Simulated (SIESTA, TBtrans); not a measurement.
# 1,3-propanediamine between adatoms on two Ag(111) faces, 3 x 3 cell: electron transport, part 2 of 3

A study of how the conductance of 1,3-propanediamine between adatoms on two Ag(111) faces, 3 x 3 cell changes with the level of theory. The current runs along the third cell vector; the first and last atoms are layers of the leads.

SIESTA 5.4.2 and TBtrans 5.4.2; PBE, numerical atomic orbitals (DZP), PseudoDojo norm-conserving files converted to PSML; other levels are named step by step (the session's first sound run).

So far. Step 2 (The electrode): SIESTA lists orbital radii in bohr. The longest on the lead's atoms, 6.90 bohr, is 3.65 Å, so two such orbitals overlap up to 7.30 Å; the nearest atoms of layers two apart are 9.73 Å apart. The projectors of the pseudopotentials let the Hamiltonian reach a little farther than the overlap.

## 3. Self-consistent junction, 0 V, case PBE, DZP

This step: PBE, numerical atomic orbitals (DZP), PseudoDojo norm-conserving files converted to PSML; periodic run of the junction (SIESTA 5.4.2).

The junction runs as a periodic cell, and its Hamiltonian is saved for the transmission.

The input, DEV.fdf:

```
SystemLabel DEV
NumberOfAtoms 89
NumberOfSpecies 4
%block ChemicalSpeciesLabel
  1 47 Ag
  2 1 H
  3 7 N
  4 6 C
%endblock ChemicalSpeciesLabel
LatticeConstant 1.0 Ang
%block LatticeVectors
  8.803479 0.000000 0.000000
  4.401740 7.624037 0.000000
  0.000000 0.000000 29.887544
%endblock LatticeVectors
AtomicCoordinatesFormat Ang
%block AtomicCoordinatesAndAtomicSpecies
  0.000000 0.000000 1.198002 1
  1.467247 2.541346 1.198002 1
  2.934493 5.082691 1.198002 1
  2.934493 0.000000 1.198002 1
  4.401740 2.541346 1.198002 1
  5.868986 5.082691 1.198002 1
  5.868986 0.000000 1.198002 1
  7.336233 2.541346 1.198002 1
  8.803479 5.082691 1.198002 1
  1.467247 0.847115 3.594005 1
  2.934493 3.388461 3.594005 1
  4.401740 5.929806 3.594005 1
  4.401740 0.847115 3.594005 1
  5.868986 3.388461 3.594005 1
  7.336233 5.929806 3.594005 1
  7.336233 0.847115 3.594005 1
  8.803479 3.388461 3.594005 1
  10.270726 5.929806 3.594005 1
  2.934493 1.694230 5.990009 1
  4.401740 4.235576 5.990009 1
  5.868986 6.776922 5.990009 1
  5.868986 1.694230 5.990009 1
  7.336233 4.235576 5.990009 1
  8.803479 6.776922 5.990009 1
  8.803479 1.694230 5.990009 1
  10.270726 4.235576 5.990009 1
  11.737973 6.776922 5.990009 1
  4.401740 2.541346 8.146412 1
  3.570338 1.121197 10.079967 2
  2.756157 2.531352 10.079970 2
  3.694602 2.133063 10.081156 3
  5.406651 2.102815 11.276573 2
  4.524389 3.630887 11.276575 2
  4.403354 2.542274 11.289353 4
  3.528504 1.017526 12.547768 2
  2.645460 2.546952 12.547768 2
  3.651703 2.108292 12.547768 4
  4.403355 2.542273 13.806183 4
  4.524391 3.630886 13.818961 2
  5.406652 2.102813 13.818964 2
  3.694601 2.133064 15.014381 3
  2.756157 2.531354 15.015567 2
  3.570335 1.121198 15.015569 2
  4.401740 2.541346 16.949124 1
  1.467247 0.847115 19.105527 1
  2.934493 3.388461 19.105527 1
  4.401740 5.929806 19.105527 1
  4.401740 0.847115 19.105527 1
  5.868986 3.388461 19.105527 1
  7.336233 5.929806 19.105527 1
  7.336233 0.847115 19.105527 1
  8.803479 3.388461 19.105527 1
  10.270726 5.929806 19.105527 1
  2.934493 1.694230 21.501531 1
  4.401740 4.235576 21.501531 1
  5.868986 6.776922 21.501531 1
  5.868986 1.694230 21.501531 1
  7.336233 4.235576 21.501531 1
  8.803479 6.776922 21.501531 1
  8.803479 1.694230 21.501531 1
  10.270726 4.235576 21.501531 1
  11.737973 6.776922 21.501531 1
  0.000000 0.000000 23.897535 1
  1.467247 2.541346 23.897535 1
  2.934493 5.082691 23.897535 1
  2.934493 0.000000 23.897535 1
  4.401740 2.541346 23.897535 1
  5.868986 5.082691 23.897535 1
  5.868986 0.000000 23.897535 1
  7.336233 2.541346 23.897535 1
  8.803479 5.082691 23.897535 1
  1.467247 0.847115 26.293538 1
  2.934493 3.388461 26.293538 1
  4.401740 5.929806 26.293538 1
  4.401740 0.847115 26.293538 1
  5.868986 3.388461 26.293538 1
  7.336233 5.929806 26.293538 1
  7.336233 0.847115 26.293538 1
  8.803479 3.388461 26.293538 1
  10.270726 5.929806 26.293538 1
  2.934493 1.694230 28.689542 1
  4.401740 4.235576 28.689542 1
  5.868986 6.776922 28.689542 1
  5.868986 1.694230 28.689542 1
  7.336233 4.235576 28.689542 1
  8.803479 6.776922 28.689542 1
  8.803479 1.694230 28.689542 1
  10.270726 4.235576 28.689542 1
  11.737973 6.776922 28.689542 1
%endblock AtomicCoordinatesAndAtomicSpecies
XC.Functional GGA
XC.Authors PBE
PAO.BasisSize DZP
PAO.EnergyShift 0.01 Ry
PAO.SplitNorm 0.15
Mesh.Cutoff 300 Ry
ElectronicTemperature 300 K
Spin non-polarized
MaxSCFIterations 200
SCF.MustConverge true
SCF.DM.Tolerance 0.0001
SCF.H.Tolerance 0.001 eV
SCF.Mixer.Method Pulay
SCF.Mixer.Weight 0.05
SCF.Mixer.History 10
WriteMullikenPop 1
%block kgrid.MonkhorstPack
  4 0 0 0.0
  0 4 0 0.0
  0 0 2 0.0
%endblock kgrid.MonkhorstPack
%block TS.Elecs
  Left
  Right
%endblock TS.Elecs
%block TS.Elec.Left
  HS ELEC.TSHS
  chemical-potential Left
  semi-inf-direction -A3
  electrode-position 1
  bulk false
  Eta 0.0001 eV
  Out-of-core true
  tbt.Out-of-core false
%endblock TS.Elec.Left
%block TS.Elec.Right
  HS ELEC.TSHS
  chemical-potential Right
  semi-inf-direction +A3
  electrode-position end -1
  bulk false
  Eta 0.0001 eV
  Out-of-core true
  tbt.Out-of-core false
%endblock TS.Elec.Right
%block TS.ChemPots
  Left
  Right
%endblock TS.ChemPots
%block TS.ChemPot.Left
  mu V/2
  contour.eq
    begin
      C-Left
      T-Left
    end
%endblock TS.ChemPot.Left
%block TS.Contour.C-Left
  part circle
  from -110.0 eV + V/2 to -10 kT + V/2
  points 40
  method g-legendre
%endblock TS.Contour.C-Left
%block TS.Contour.T-Left
  part tail
  from prev to inf
  points 10
  method g-fermi
%endblock TS.Contour.T-Left
%block TS.ChemPot.Right
  mu -V/2
  contour.eq
    begin
      C-Right
      T-Right
    end
%endblock TS.ChemPot.Right
%block TS.Contour.C-Right
  part circle
  from -110.0 eV - V/2 to -10 kT - V/2
  points 40
  method g-legendre
%endblock TS.Contour.C-Right
%block TS.Contour.T-Right
  part tail
  from prev to inf
  points 10
  method g-fermi
%endblock TS.Contour.T-Right
TS.Elecs.Neglect.Principal true
TS.Contours.Eq.Pole 2.5 eV
%block TS.Contours.nEq
  neq
%endblock TS.Contours.nEq
%block TS.Contour.nEq.neq
  part line
  from -|V|/2 - 5 kT to |V|/2 + 5 kT
  delta 0.02 eV
  method mid-rule
%endblock TS.Contour.nEq.neq
SaveElectrostaticPotential true
DM.UseSaveDM true
SolutionMethod diagon
TS.HS.Save true
```

On the command line:

```
> OMP_NUM_THREADS=1 mpirun -n 4 siesta DEV.fdf > dzp.scf0.out
```

What it wrote:

```text
[set-up: chosen lines alone; mixer, timer, moment and ruler lines and repeats of a warning are left out throughout]
                           *  WELCOME TO SIESTA  *
reinit: Reading from file DEV.fdf
reinit: System Label: DEV
Semicore shell(s) with  8 electrons included in the valence for Ag
# WARNING: This information might be incomplete!
siesta: System type = bulk
initatomlists: Number of atoms, orbitals, and projectors:     89  1521  1422
redata: Spin configuration                          = none
redata: Mesh Cutoff                                 =   300.0000 Ry
redata: Max. number of SCF Iter                     =      200
Total number of electrons:  1438.000000
siesta: k-grid: Number of k-points = 23
Attempting to read DM from file... Failed...
InitMesh: MESH = 80 x 80 x 320 = 2048000
InitMesh: Mesh cutoff (required, used) =   300.000   304.307 Ry
[...]
iscf     Eharris(eV)        E_KS(eV)     FreeEng(eV)     dDmax    Ef(eV) dHmax(eV)
   scf:    1  -312022.650195  -312870.130053  -312870.200046  1.894188 -0.467285 33.259012
   scf:    2  -312847.290877  -312965.359512  -312965.432388  0.392481 -1.143288 27.500743
   scf:    3  -313071.173408  -313065.370843  -313065.479183  0.125634 -1.160954 16.798810
   scf:    4  -313321.300744  -313208.313773  -313208.373857  0.423512 -1.861299  9.480647
   scf:    5  -313294.484530  -313265.488963  -313265.574064  0.381220 -2.346596  5.441408
   scf:    6  -313272.053338  -313269.968934  -313270.059684  0.064285 -2.411987  3.090895
   scf:    7  -313269.307300  -313269.647390  -313269.738446  0.005035 -2.421836  3.523423
   scf:    8  -313272.887947  -313272.110457  -313272.188883  0.067401 -2.303380  0.524647
   scf:    9  -313271.225144  -313271.914449  -313271.986868  0.018566 -2.280553  1.744812
   scf:   10  -313272.300056  -313272.279931  -313272.354741  0.012449 -2.264996  0.372261
   scf:   11  -313272.242755  -313272.283318  -313272.358158  0.008105 -2.249470  0.454043
   scf:   12  -313272.291959  -313272.302677  -313272.377164  0.013077 -2.229159  0.184615
   scf:   13  -313272.315432  -313272.312243  -313272.386779  0.004816 -2.235969  0.101910
   scf:   14  -313272.314785  -313272.313930  -313272.388419  0.001086 -2.235040  0.031843
   scf:   15  -313272.315661  -313272.314905  -313272.389295  0.003950 -2.235640  0.011179
   scf:   16  -313272.315123  -313272.315017  -313272.389388  0.000823 -2.236088  0.006796
   scf:   17  -313272.315272  -313272.315147  -313272.389470  0.001039 -2.237339  0.005073
   scf:   18  -313272.315417  -313272.315284  -313272.389534  0.001523 -2.239147  0.005641
   scf:   19  -313272.315322  -313272.315303  -313272.389539  0.000396 -2.239526  0.004020
   scf:   20  -313272.315326  -313272.315315  -313272.389542  0.000420 -2.239876  0.004021
   scf:   21  -313272.315344  -313272.315330  -313272.389542  0.000137 -2.240061  0.003288
   scf:   22  -313272.315335  -313272.315333  -313272.389542  0.000049 -2.240161  0.002909
   scf:   23  -313272.315328  -313272.315330  -313272.389542  0.000041 -2.240316  0.001889
   scf:   24  -313272.315326  -313272.315328  -313272.389544  0.000066 -2.240442  0.000592
SCF Convergence by DM+H criterion
max |DM_out - DM_in|         :     0.0000655593
max |H_out - H_in|      (eV) :     0.0005924400
SCF cycle converged after 24 iterations
[...]
siesta: E_KS(eV) =          -313272.3153
[...]
Max    1.612979    constrained
[...]
[... cut ...]
[...]
siesta: Final energy (eV):
siesta:  Band Struct. =  -45081.091707
siesta:       Kinetic =  107559.460094
siesta:       Hartree =  768498.275020
siesta:         Edftu =       0.000000
siesta:       Eso     =       0.000000
siesta:    Ext. field =       0.000000
siesta:         Exch. =  -44470.277979
siesta:         Corr. =   -2579.515399
siesta:     Bulk bias =       0.000000
siesta:   Exch.-corr. =  -47049.793378
siesta:  Ion-electron =-1650127.561151
siesta:       Ion-ion =  507847.304088
siesta:       Ekinion =       0.000000
siesta: D3 dispersion =       0.000000
siesta:         Total = -313272.315328
siesta:         Fermi =      -2.240442
[...]
WARNING: BASIS_ENTHALPY and BASIS_HARRIS_ENTHALPY files are deprecated. They will be removed in future releases.
[...]
dhscf: Vacuum level (max, mean) =    0.572098   -0.192051 eV
[...]
Job completed
Job completed
```

Run time: 38 min. Hardware: 4 MPI ranks of Arm Neoverse V1, shared host; peak memory 1.8 GiB.

This step gave:

* free energy: -313272.3895 eV
* Fermi energy: -2.240 eV
* orbitals: 1521

This run is periodic; the leads' self-energies come in only at the next step. The largest force on an atom between the electrode layers is 1.7 eV/Å, so this geometry lies well off its minimum at this level.

## 4. Transmission at zero bias, case PBE, DZP

This step: PBE, numerical atomic orbitals (DZP), PseudoDojo norm-conserving files converted to PSML; Hamiltonian of the periodic cell between leads' self-energies (TBtrans 5.4.2).

With the Hamiltonian fixed, the transmission follows on an energy grid along the real axis; no further self-consistency is needed.

The input, TBT.fdf:

```
TS.Voltage 0 eV
TBT.HS DEV.TSHS
%block TBT.k
  4 0 0 0.0
  0 4 0 0.0
  0 0 1 0.0
%endblock TBT.k
%block TBT.Contour.line
  from -1.02 eV to 1.02 eV
  delta 0.04 eV
  method mid-rule
%endblock TBT.Contour.line
TBT.T.Bulk true
TBT.DOS.Gf true
TBT.T.Eig 3
TBT.Elecs.Eta 0.0001 eV
%include DEV.fdf
```

On the command line:

```
> OMP_NUM_THREADS=1 mpirun -n 4 tbtrans TBT.fdf > dzp.tbt0.out
```

What it wrote:

```text
[set-up: chosen lines alone; mixer, timer, moment and ruler lines and repeats of a warning are left out throughout]
                           *  WELCOME TO TBtrans  *
reinit: Reading from file TBT.fdf
reinit: System Label: DEV
tbt: Number of transport k-points = 10
tbt: Electronic temperature (reference)             =  300.0000 K
tbt: No applied bias
tbt:           >> Electrodes <<
tbt: >> Left
tbt:   Chemical shift                               =    0.000000 eV
tbt:   Electronic temperature                       =  300.000000 K
tbt:   Electrode self-energy imaginary Eta          =  0.1000E-03 eV
tbt: >> Right
tbt:   Chemical shift                               =    0.000000 eV
tbt:   Electronic temperature                       =  300.000000 K
tbt:   Electrode self-energy imaginary Eta          =  0.1000E-03 eV
ts:              >> TBtrans contour <<
 Left principal cell is perfect!
 Right principal cell is perfect!
Region (35): [A]-device
  [ 28 -- 62 ]
  [ 1 -- 27 ]
  [ 28 -- 37 ]
  [ 63 -- 89 ]
  [ 44 -- 62 ]
Region (3): [TRI] device region
tbt: [memory] sum of electrode and sparse: 59.568 MB
tbt: Estimated file size of DEV.TBT.nc: 2.986 MB
[...]
Currents (ensure entire Fermi function window):
Left -> Right, V [V] / I [A]:  0.00000     V /  0.00000     A
Left -> Right, V [V] / P [W]:  0.00000     V /  0.00000     W
```

Run time: 31 min. Hardware: 4 MPI ranks; peak memory 0.68 GiB.

Numbers from this step:

```
transmission at the Fermi level : 0.002962
open channels of the lead       : 7.685
conductance                     : 0.002981 G₀
```

One spin. The transmission by energy, zero at the Fermi level:

```csv
energy (eV),transmission
-1.000,0.00310
-0.920,0.00306
-0.880,0.00304
-0.800,0.00303
-0.720,0.00304
-0.640,0.00306
-0.600,0.00309
-0.520,0.00315
-0.440,0.00317
-0.360,0.00325
-0.320,0.00332
-0.240,0.00463
-0.160,0.00312
-0.120,0.00293
-0.040,0.00292
0.000,0.00296
0.040,0.00302
0.120,0.00322
0.160,0.00340
0.240,0.00440
0.320,0.00195
0.360,0.00163
0.440,0.00155
0.520,0.00157
0.600,0.00161
0.640,0.00163
0.720,0.00169
0.800,0.00177
0.880,0.00185
0.920,0.00190
1.000,0.00201
```

At the mean Fermi level; k in fractions of b1, b2. Transmission by k:

```csv
k1,k2,weight,t
-0.25,8.25e-18,0.125,0.004027
0,0,0.0625,1.52e-4
0.5,-1.65e-17,0.0625,0.002527
-0.25,0.25,0.125,0.002588
0,0.25,0.125,0.004027
0.25,0.25,0.125,0.004046
0.5,0.25,0.125,0.002586
-0.25,0.5,0.125,0.002586
0,0.5,0.0625,0.002527
0.5,0.5,0.0625,0.002471
```

One spin. The open channels of the lead by energy, zero at the Fermi level:

```csv
energy (eV),open channels of the lead
-1.000,5.69
-0.920,5.69
-0.880,5.69
-0.800,5.69
-0.720,5.69
-0.640,5.69
-0.600,5.69
-0.520,6.06
-0.440,6.81
-0.360,7.56
-0.320,7.56
-0.240,7.68
-0.160,7.68
-0.120,7.69
-0.040,7.69
0.000,7.69
0.040,7.69
0.120,7.69
0.160,7.69
0.240,7.69
0.320,7.31
0.360,7.31
0.440,7.31
0.520,7.31
0.600,7.31
0.640,7.31
0.720,7.31
0.800,7.31
0.880,7.31
0.920,7.31
1.000,7.31
```

Table of eigenchannel transmission by energy, zero at the Fermi level:

```csv
energy (eV),channel 1,channel 2
-1.000,0.00310,1.0e-6
-0.920,0.00306,1.2e-6
-0.880,0.00304,1.2e-6
-0.800,0.00303,1.4e-6
-0.720,0.00304,1.6e-6
-0.640,0.00306,1.9e-6
-0.600,0.00308,2.0e-6
-0.520,0.00315,2.4e-6
-0.440,0.00317,3.0e-6
-0.360,0.00324,3.9e-6
-0.320,0.00331,4.5e-6
-0.240,0.00463,5.7e-6
-0.160,0.00312,6.9e-6
-0.120,0.00292,7.5e-6
-0.040,0.00291,8.7e-6
0.000,0.00295,9.5e-6
0.040,0.00301,1.0e-5
0.120,0.00321,1.3e-5
0.160,0.00338,1.4e-5
0.240,0.00438,1.8e-5
0.320,0.00193,1.8e-5
0.360,0.00162,1.6e-5
0.440,0.00153,1.7e-5
0.520,0.00154,2.1e-5
0.600,0.00158,2.7e-5
0.640,0.00160,3.0e-5
0.720,0.00166,3.8e-5
0.800,0.00172,4.8e-5
0.880,0.00179,6.1e-5
0.920,0.00183,6.9e-5
1.000,0.00192,8.8e-5
```

The conductance is 0.00298 G0. At the Fermi level one eigenchannel carries it, with T = 0.0030 (means over the transverse mesh). By hand: With G0 = 2e²/h = 77.48 µS, G = 0.00298 × 77.48 µS = 0.231 µS, a resistance of 4.33 MΩ a cell.

(Continued in part 3 of 3.)

[Logs are printed without paths, hosts, clocks, repeated set-up lines and the standing remarks that a program may print on its own settings, such as how far it seeks lower states.]

[Hosts, paths, dates, database ids (printed as entryN), source tags and the programs' standing remarks are cut or masked in the printed files.]

[The hand estimate by Mott's formula is printed only where it lies within 25 % of the full integral.]
